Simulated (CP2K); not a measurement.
## Inner-shell spectrum of nitrosonium

Where do the core excitations of nitrosonium lie (N K and O K edges), and which settings decide that?

Method: linear-response TDDFT with core-valence separation, all-electron GAPW, in CP2K 2026.2.

### 1. Starting point

Bond lengths: N1–O2 1.080 Å.

### 2. Geometry

The start structure is a rough guess, built from the bonding pattern.

run.inp reads:

```
&GLOBAL
  PROJECT mol
  RUN_TYPE GEO_OPT
  PRINT_LEVEL LOW
  PREFERRED_DIAG_LIBRARY SCALAPACK
&END GLOBAL
&MOTION
  &GEO_OPT
    OPTIMIZER BFGS
    MAX_ITER 60
    MAX_FORCE 6.0E-4
    MAX_DR 6.0E-3
    RMS_DR 3.0E-3
  &END GEO_OPT
&END MOTION
&FORCE_EVAL
  &DFT
    BASIS_SET_FILE_NAME BASIS_MOLOPT_UZH
    POTENTIAL_FILE_NAME POTENTIAL_UZH
    CHARGE 1
    &MGRID
      CUTOFF 320
      REL_CUTOFF 40
    &END MGRID
    &POISSON
      PERIODIC NONE
      PSOLVER WAVELET
    &END POISSON
    &SCF
      EPS_SCF 1.0E-6
      MAX_SCF 60
    &END SCF
    &XC
      &XC_FUNCTIONAL PBE
      &END XC_FUNCTIONAL
    &END XC
  &END DFT
  &SUBSYS
    &CELL
      ABC 9 9 9
      PERIODIC NONE
    &END CELL
    &TOPOLOGY
      &CENTER_COORDINATES
      &END CENTER_COORDINATES
    &END TOPOLOGY
    &COORD
      N     0.000000    0.000000    0.000000
      O     0.000000    0.000000    1.080000
    &END COORD
    &KIND N
      BASIS_SET TZV2P-MOLOPT-PBE-GTH-q5
      POTENTIAL GTH-PBE-q5
    &END KIND
    &KIND O
      BASIS_SET TZV2P-MOLOPT-PBE-GTH-q6
      POTENTIAL GTH-PBE-q6
    &END KIND
  &END SUBSYS
&END FORCE_EVAL
```

Launch:

```console
OMP_NUM_THREADS=2 cp2k.psmp -i run.inp -o run.out
```

Numbers of over 12 decimals in the logs are rounded to 6 here.

Log:

```text
 [... set-up and first SCF ...]
    21 DIIS/Diag.  0.87E-06    0.3     0.00000028       -25.5271729086 -2.53E-12
  *** SCF run converged in    21 steps ***
  Electronic density on regular grids:         -9.9999999496        0.0000000504
  Core density on regular grids:               10.9999999997       -0.0000000003
  Total charge density on r-space grids:        1.0000000501
  Total charge density g-space grids:           1.0000000501
  Overlap energy of the core charge distribution:               7.47378e-07
[...]
Total charge density on r-space grids:        1.0000000503
  Total charge density g-space grids:           1.0000000503
  Overlap energy of the core charge distribution:               8.11914e-07
  Self energy of the core charge distribution:                -66.389179
  Core Hamiltonian energy:                                     18.180508
  Hartree energy:                                              28.179556
  Exchange-correlation energy:                                 -5.498082
  Total energy:                                               -25.527196
 ENERGY| Total FORCE_EVAL ( QS ) energy [hartree]            -25.527196
```

Elapsed: 16 s, on 2 threads of Arm Neoverse V2, shared host; peak memory 0.49 GiB; 26 s of CPU time.

The optimisation converged. Bond lengths (Å): N1–O2 1.077.

### 3. N K edge, PBEh(45%), aug-cc-pVTZ

One atom of each bonding pattern is excited: N1 (bonded to O).

run.inp reads:

```
&GLOBAL
  PROJECT mol
  RUN_TYPE ENERGY
  PRINT_LEVEL LOW
  PREFERRED_DIAG_LIBRARY SCALAPACK
&END GLOBAL
&FORCE_EVAL
  &DFT
    BASIS_SET_FILE_NAME EMSL_BASIS_SETS
    POTENTIAL_FILE_NAME POTENTIAL
    AUTO_BASIS RI_XAS MEDIUM
    CHARGE 1
    &MGRID
      CUTOFF 300
      REL_CUTOFF 50
      NGRIDS 5
    &END MGRID
    &QS
      METHOD GAPW
    &END QS
    &POISSON
      PERIODIC NONE
      PSOLVER WAVELET
    &END POISSON
    &SCF
      SCF_GUESS ATOMIC
      EPS_SCF 1.0E-07
      MAX_SCF 60
    &END SCF
    &XC
      &XC_FUNCTIONAL
        &HYB_GGA_XC_PBEH
          _BETA 0.45
        &END HYB_GGA_XC_PBEH
      &END XC_FUNCTIONAL
      &HF
        FRACTION 0.45
        &MEMORY
          MAX_MEMORY 3600
        &END MEMORY
      &END HF
    &END XC
    &XAS_TDP
      &DONOR_STATES
        DEFINE_EXCITED BY_INDEX
        ATOM_LIST 1
        STATE_TYPES 1s
        N_SEARCH 2
        LOCALIZE
      &END DONOR_STATES
      TAMM_DANCOFF T
      N_EXCITED 30
      GRID N 150 200
      &KERNEL
        RI_REGION 3
        &XC_FUNCTIONAL
          &HYB_GGA_XC_PBEH
            _BETA 0.45
          &END HYB_GGA_XC_PBEH
        &END XC_FUNCTIONAL
        &EXACT_EXCHANGE
          FRACTION 0.45
        &END EXACT_EXCHANGE
      &END KERNEL
    &END XAS_TDP
    &LOCALIZE
    &END LOCALIZE
  &END DFT
  &SUBSYS
    &CELL
      ABC 10 10 10
      PERIODIC NONE
    &END CELL
    &TOPOLOGY
      &CENTER_COORDINATES
      &END CENTER_COORDINATES
    &END TOPOLOGY
    &COORD
      N     0.000000    0.000000   -0.538584
      O    -0.000000   -0.000000    0.538584
    &END COORD
    &KIND N
      BASIS_SET aug-cc-pVTZ
      POTENTIAL ALL
    &END KIND
    &KIND O
      BASIS_SET aug-cc-pVTZ
      POTENTIAL ALL
    &END KIND
  &END SUBSYS
&END FORCE_EVAL
```

Log:

```text
[banner, memory and clock lines left out]
 [... set-up lines ...]
 [... banner ...]
 TOTAL NUMBERS AND MAXIMUM NUMBERS
  Total number of            - Atomic kinds:                                   2
                             - Atoms:                                          2
                             - Shell sets:                                    26
                             - Shells:                                        28
                             - Primitive Cartesian functions:                 44
                             - Cartesian basis functions:                    110
                             - Spherical basis functions:                     92
  Maximum angular momentum of the orbital basis functions:                     3
 SCF PARAMETERS         Density guess:                                    ATOMIC
                        max_scf:                                              60
                        max_scf_history:                                       0
                        max_diis:                                              4
                        eps_scf:                                        1.00E-07
                        eps_scf_history:                                0.00E+00
                        eps_diis:                                       1.00E-01
                        eps_eigval:                                     1.00E-05
                        level_shift [a.u.]:                             0.000000
                        Mixing method:                           DIRECT_P_MIXING
                        No outer SCF
 Extrapolation method: initial_guess
 Number of electrons:                                                         14
 Number of occupied orbitals:                                                  7
 Number of molecular orbitals:                                                 7
 Number of orbital functions:                                                 92
 Number of independent orbital functions:                                     92
 SCF WAVEFUNCTION OPTIMIZATION
  Step     Update method      Time    Convergence         Total energy    Change
     1 P_Mix/Diag. 0.40E+00    3.6     0.25114859      -124.5843679156 -1.25E+02
     2 P_Mix/Diag. 0.40E+00    0.7     0.13709060      -126.4976680890 -1.91E+00
     3 P_Mix/Diag. 0.40E+00    0.7     0.07646033      -127.6613590814 -1.16E+00
     4 DIIS/Diag.  0.56E-01    0.7     0.04596935      -128.3676111692 -7.06E-01
     5 P_Mix/Diag. 0.40E+00    0.7     0.02481659      -129.4370420079 -1.07E+00
     6 DIIS/Diag.  0.54E-01    0.7     0.00300050      -129.4386187169 -1.58E-03
     7 DIIS/Diag.  0.31E-01    0.7     0.00804774      -129.4405245830 -1.91E-03
     8 DIIS/Diag.  0.43E-01    0.7     0.00624573      -129.4405427754 -1.82E-05
     9 DIIS/Diag.  0.34E-01    0.7     0.01341658      -129.4406757582 -1.33E-04
    10 P_Mix/Diag. 0.40E+00    0.7     0.02428258      -129.4389284415  1.75E-03
    11 DIIS/Diag.  0.75E-01    0.7     0.00312509      -129.4394067948 -4.78E-04
    12 DIIS/Diag.  0.62E-03    0.7     0.00037880      -129.4409083047 -1.50E-03
    13 DIIS/Diag.  0.22E-03    0.7     0.00002802      -129.4409085154 -2.11E-07
    14 DIIS/Diag.  0.35E-04    0.7     0.00001977      -129.4409085384 -2.29E-08
    15 DIIS/Diag.  0.35E-04    0.7     0.00000316      -129.4409085387 -3.67E-10
    16 DIIS/Diag.  0.14E-05    0.7     0.00000038      -129.4409085390 -2.68E-10
    17 DIIS/Diag.  0.28E-06    0.7     0.00000006      -129.4409085390 -3.98E-13
  *** SCF run converged in    17 steps ***
  Electronic density on regular grids:        -10.0105025795        3.9894974205
  Core density on regular grids:               15.0000000000        0.0000000000
  Hard and soft densities (Lebedev):          -50.8720434660      -46.8825496601
  Total Rho_soft + Rho1_hard - Rho1_soft      -13.9999963854
  Total charge density (r-space):               1.0000036146
  Total Rho_soft + Rho0_soft (g-space):         1.0000034469
  Overlap energy of the core charge distribution:               2.464e-06
  Self energy of the core charge distribution:               -120.709697
  Core Hamiltonian energy:                                    -14.802690
  Hartree energy:                                              24.304706
  Exchange-correlation energy:                                 -3.185462
  Hartree-Fock Exchange energy:                                -6.454004
  GAPW| Exc from hard and soft atomic rho1:                    -5.187385
  GAPW| local Eh = 1 center integrals:                         -3.406379
  Total energy:                                              -129.440909
  !===========================================================================!
  !                              XAS TDP                                      !
  !    Starting TDDFPT driven X-rays absorption spectroscopy calculations     !
  !===========================================================================!
  # Create and initialize the XAS_TDP environment
 LOCALIZE| The spread relative to a set of orbitals is computed
 LOCALIZE| Orbitals to be localized: Those with index between          1 and        2
 LOCALIZE| Spread defined by the Berry phase operator
 LOCALIZE| Optimal unitary transformation generated by Jacobi algorithm
  XAS_TDP| Reference calculation: Restricted Closed-Shell Kohn-Sham
  XAS_TDP| Tamm-Dancoff Approximation (TDA): On
  XAS_TDP| Transition Dipole Representation: VELOCITY
  XAS_TDP| EPS_PGF_XAS: 1.0E-05 (= EPS_PGF_ORB)
  XAS_TDP| EPS_FILTER: 1.0E-10
  XAS_TDP| Radial Grid(s) Info: Kind,  na,  nr
                                   N, 150, 200
  XAS_TDP| RI Region's Radius:  3.00 Ang
  XAS_TDP| XC Kernel Functional(s) used for the kernel:
 [... set-up lines ...]
  XAS_TDP| Exact Exchange Kernel: Yes
  EXACT_EXCHANGE| Scale: 0.450
  EXACT_EXCHANGE| Potential : Coulomb
  EXACT_EXCHANGE| EPS_SCREENING: 1.0E-08
  XAS_TDP| Overlap matrix occupation:  1.00
  # Localizing core orbitals for better identification
    Spread Functional     sum_in -w_i ln(|z_in|^2)    sum_in w_i(1-|z_in|^2)
                          sum_in w_i(1-|z_in|^2)/n
    Initial Spread (Berry) :                 0.1243928219        0.1242476119
                                             0.0621238060
    Localization by iterative Jacobi rotation
    Localization  for spin   1 converged in      1 iterations
    Spread Functional     sum_in -w_i ln(|z_in|^2)    sum_in w_i(1-|z_in|^2)
                          sum_in w_i(1-|z_in|^2)/n
    Total Spread (Berry) :                   0.1243924870        0.1242472778
                                             0.0621236389
  # Diagonalize localized MOs wrt the KS matrix in the subspace of each excited
    atom for better donor state identification.
  # Assign the relevant subset of the    2  lowest energy MOs to excited atoms
                    Associated    Associated        Distance to   MO spread (Ang^2)
  Spin  MO index    atom index     atom kind    MO center (Ang)   -w_i ln(|z_ij|^2)
     1         2             1             N          3.362E-04           1.985E-02
  # Integrating the xc kernel on the atomic grids ...
      Excited atom, natoms in RI_REGION:
                 1                    2
  # Computing the RI 3-center Coulomb integrals ...
  # Computing the RI 3-center Exchange integrals for batch    1(/   1) of 1 atoms of kind: N
  # Start of calculations for donor state of type 1s for atom   1 of kind N
    The following localized MO(s) have been associated with the donor state(s)
    based on the overlap with the components of a minimal STO basis:
                                             Spin   MO index     overlap(sum)
                                                1          2          1.00417
    The next best overlap for spin 1 is 0.00000 for MO with index    1
    Mulliken population analysis retricted to the associated MO(s) yields:
                                                  Spin  MO index     charge
                                                     1         2      1.005
    Calculations done:
    First singlet XAS excitation energy (eV):                396.680530
  !===========================================================================!
  !     End of TDDFPT driven X-rays absorption spectroscopy calculations      !
  !===========================================================================!
 ENERGY| Total FORCE_EVAL ( QS ) energy [hartree]           -129.440909
```

Wall time 20 s (2 threads); peak memory 1.1 GiB.

92 basis functions. The leading line of an atom is its first one with 35 % of the strongest within 2.5 eV of its lowest line over the strength cut. The first lines with a strength over 0.0015, states within 0.01 eV together:

```
            atom  energy (eV)  states  strength, one atom
N1 (bonded to O)       396.68       2              0.1728
                       410.06       1              0.0072
                       411.84       3              0.0156
                       414.96       2              0.0030
                       414.99       1              0.0447
                       417.62       1              0.0071
                       420.42       2              0.0286
```

On this uncorrected scale the thresholds (GW2X ionisation energy less its shift, from the run below) lie at N1 417.9 eV; lines above them are discretised continuum.

Broadened with Gaussians of full width 0.5 eV, alike atoms added (oscillator strength per eV; rows of zeros left out):

```
E (eV)    sum
396.00  0.002
396.25  0.042
396.50  0.225
396.75  0.306
397.00  0.106
397.25  0.009
409.75  0.005
410.00  0.013
410.25  0.009
410.50  0.002
```

### 4. GW2X correction, N K edge

Changed: GW2X switched on. The orbitals of the earlier run with this functional and basis are copied in, so most of the SCF is skipped.

run.inp, as its differences from that of step 3:

```diff
@@ -25,3 +25,3 @@
     &SCF
-      SCF_GUESS ATOMIC
+      SCF_GUESS RESTART
       EPS_SCF 1.0E-07
@@ -64,2 +64,4 @@
       &END KERNEL
+      &GW2X
+      &END GW2X
     &END XAS_TDP
```

Log:

```text
 [... SCF ...]
 Total energy:                                              -129.440909
 [...]
  # Start of calculations for donor state of type 1s for atom   1 of kind N
    The following localized MO(s) have been associated with the donor state(s)
    based on the overlap with the components of a minimal STO basis:
                                             Spin   MO index     overlap(sum)
                                                1          2          1.00417
    The next best overlap for spin 1 is 0.00000 for MO with index    1
    Mulliken population analysis retricted to the associated MO(s) yields:
                                                  Spin  MO index     charge
                                                     1         2      1.005
    - GW2X correction for donor MO with spin  1 and MO index    2:
                             iteration                convergence (eV)
                                     1                       12.893408
                                     2                        0.866656
                                     3                        1.123975
                                     4                        0.862895
                                     5                        0.010908
                                     6                        0.000001
      Final GW2X shift for this donor MO (eV):   7.082842
    Calculations done:
    First singlet XAS excitation energy (eV):                403.763376
    Ionization potentials for XPS (GW2X):                    424.948046
  !===========================================================================!
  !     End of TDDFPT driven X-rays absorption spectroscopy calculations      !
  !===========================================================================!
 ENERGY| Total FORCE_EVAL ( QS ) energy [hartree]           -128.956288
```

Wall time 9.6 s (2 threads); peak memory 1 GiB.

The closing ENERGY line (-128.956 Ha) differs from the SCF total energy (-129.441 Ha); it is printed after the GW2X step and isn't used here.

Against PBEh(45%) in aug-cc-pVTZ, the leading line moves by +7.08 eV, to 403.76 eV.

```
atom  GW2X shift (eV)  core ionisation energy (eV)  leading line (eV)  term value (eV)
  N1             7.08                       424.95             403.76            21.19
```

### 5. O K edge, PBEh(45%), aug-cc-pVTZ

One atom of each bonding pattern is excited: O2 (bonded to N).

run.inp, as its differences from that of step 4:

```diff
@@ -45,3 +45,3 @@
         DEFINE_EXCITED BY_INDEX
-        ATOM_LIST 1
+        ATOM_LIST 2
         STATE_TYPES 1s
@@ -52,3 +52,3 @@
       N_EXCITED 30
-      GRID N 150 200
+      GRID O 150 200
       &KERNEL
@@ -64,4 +64,2 @@
       &END KERNEL
-      &GW2X
-      &END GW2X
     &END XAS_TDP
```

Log:

```text
 [... SCF ...]
 Total energy:                                              -129.440909
 [...]
  # Start of calculations for donor state of type 1s for atom   2 of kind O
    The following localized MO(s) have been associated with the donor state(s)
    based on the overlap with the components of a minimal STO basis:
                                             Spin   MO index     overlap(sum)
                                                1          1          1.00078
    The next best overlap for spin 1 is 0.00000 for MO with index    1
    Mulliken population analysis retricted to the associated MO(s) yields:
                                                  Spin  MO index     charge
                                                     1         1      1.001
    Calculations done:
    First singlet XAS excitation energy (eV):                529.806090
  !===========================================================================!
  !     End of TDDFPT driven X-rays absorption spectroscopy calculations      !
  !===========================================================================!
 ENERGY| Total FORCE_EVAL ( QS ) energy [hartree]           -129.440909
```

Run time: 9.1 s. Hardware: 2 threads; peak memory 1 GiB; 15 s of CPU time.

92 basis functions. The leading line of an atom is its first one with 35 % of the strongest within 2.5 eV of its lowest line over the strength cut. The first lines with a strength over 0.0015, states within 0.01 eV together:

```
            atom  energy (eV)  states  strength, one atom
O2 (bonded to N)       529.81       2              0.1145
                       544.12       2              0.0087
                       544.47       1              0.0037
                       545.78       1              0.0161
                       547.02       2              0.0079
                       547.41       1              0.0318
                       549.12       1              0.0067
```

On this uncorrected scale the thresholds (GW2X ionisation energy less its shift, from the run below) lie at O2 550.1 eV; lines above them are discretised continuum.

Broadened with Gaussians of full width 0.5 eV, alike atoms added (oscillator strength per eV; rows of zeros left out):

```
E (eV)    sum
529.25  0.007
529.50  0.077
529.75  0.207
530.00  0.142
530.25  0.025
530.50  0.001
542.25  0.001
542.50  0.001
543.75  0.004
```

### 6. GW2X correction, O K edge

Changed: GW2X switched on. The orbitals of the earlier run with this functional and basis are copied in, so most of the SCF is skipped.

run.inp, as its differences from that of step 5:

```diff
@@ -64,2 +64,4 @@
       &END KERNEL
+      &GW2X
+      &END GW2X
     &END XAS_TDP
```

Log:

```text
 [... SCF ...]
 Total energy:                                              -129.440909
 [...]
  # Start of calculations for donor state of type 1s for atom   2 of kind O
    The following localized MO(s) have been associated with the donor state(s)
    based on the overlap with the components of a minimal STO basis:
                                             Spin   MO index     overlap(sum)
                                                1          1          1.00078
[...]
4                        0.001348
      Final GW2X shift for this donor MO (eV):   4.737692
    Calculations done:
    First singlet XAS excitation energy (eV):                534.543782
    Ionization potentials for XPS (GW2X):                    554.813002
  !===========================================================================!
  !     End of TDDFPT driven X-rays absorption spectroscopy calculations      !
  !===========================================================================!
 ENERGY| Total FORCE_EVAL ( QS ) energy [hartree]           -128.956288
```

It took 9.7 s on 2 threads; peak memory 1 GiB.

The closing ENERGY line (-128.956 Ha) differs from the SCF total energy (-129.441 Ha); it is printed after the GW2X step and isn't used here.

Against PBEh(45%) in aug-cc-pVTZ, the leading line moves by +4.73 eV, to 534.54 eV.

```
atom  GW2X shift (eV)  core ionisation energy (eV)  leading line (eV)  term value (eV)
  O2             4.74                       554.81             534.54            20.27
```

[end of part 1 of 3]

[Banner, clock and machine lines of the logs are left out without a mark of their own.]

[Logs are printed without paths, hosts, clocks, repeated set-up lines and the standing remarks that a program may print on its own settings, such as how far it seeks lower states.]

[Hosts, paths, dates, database ids (printed as entryN), source tags and the programs' standing remarks are cut or masked in the printed files.]
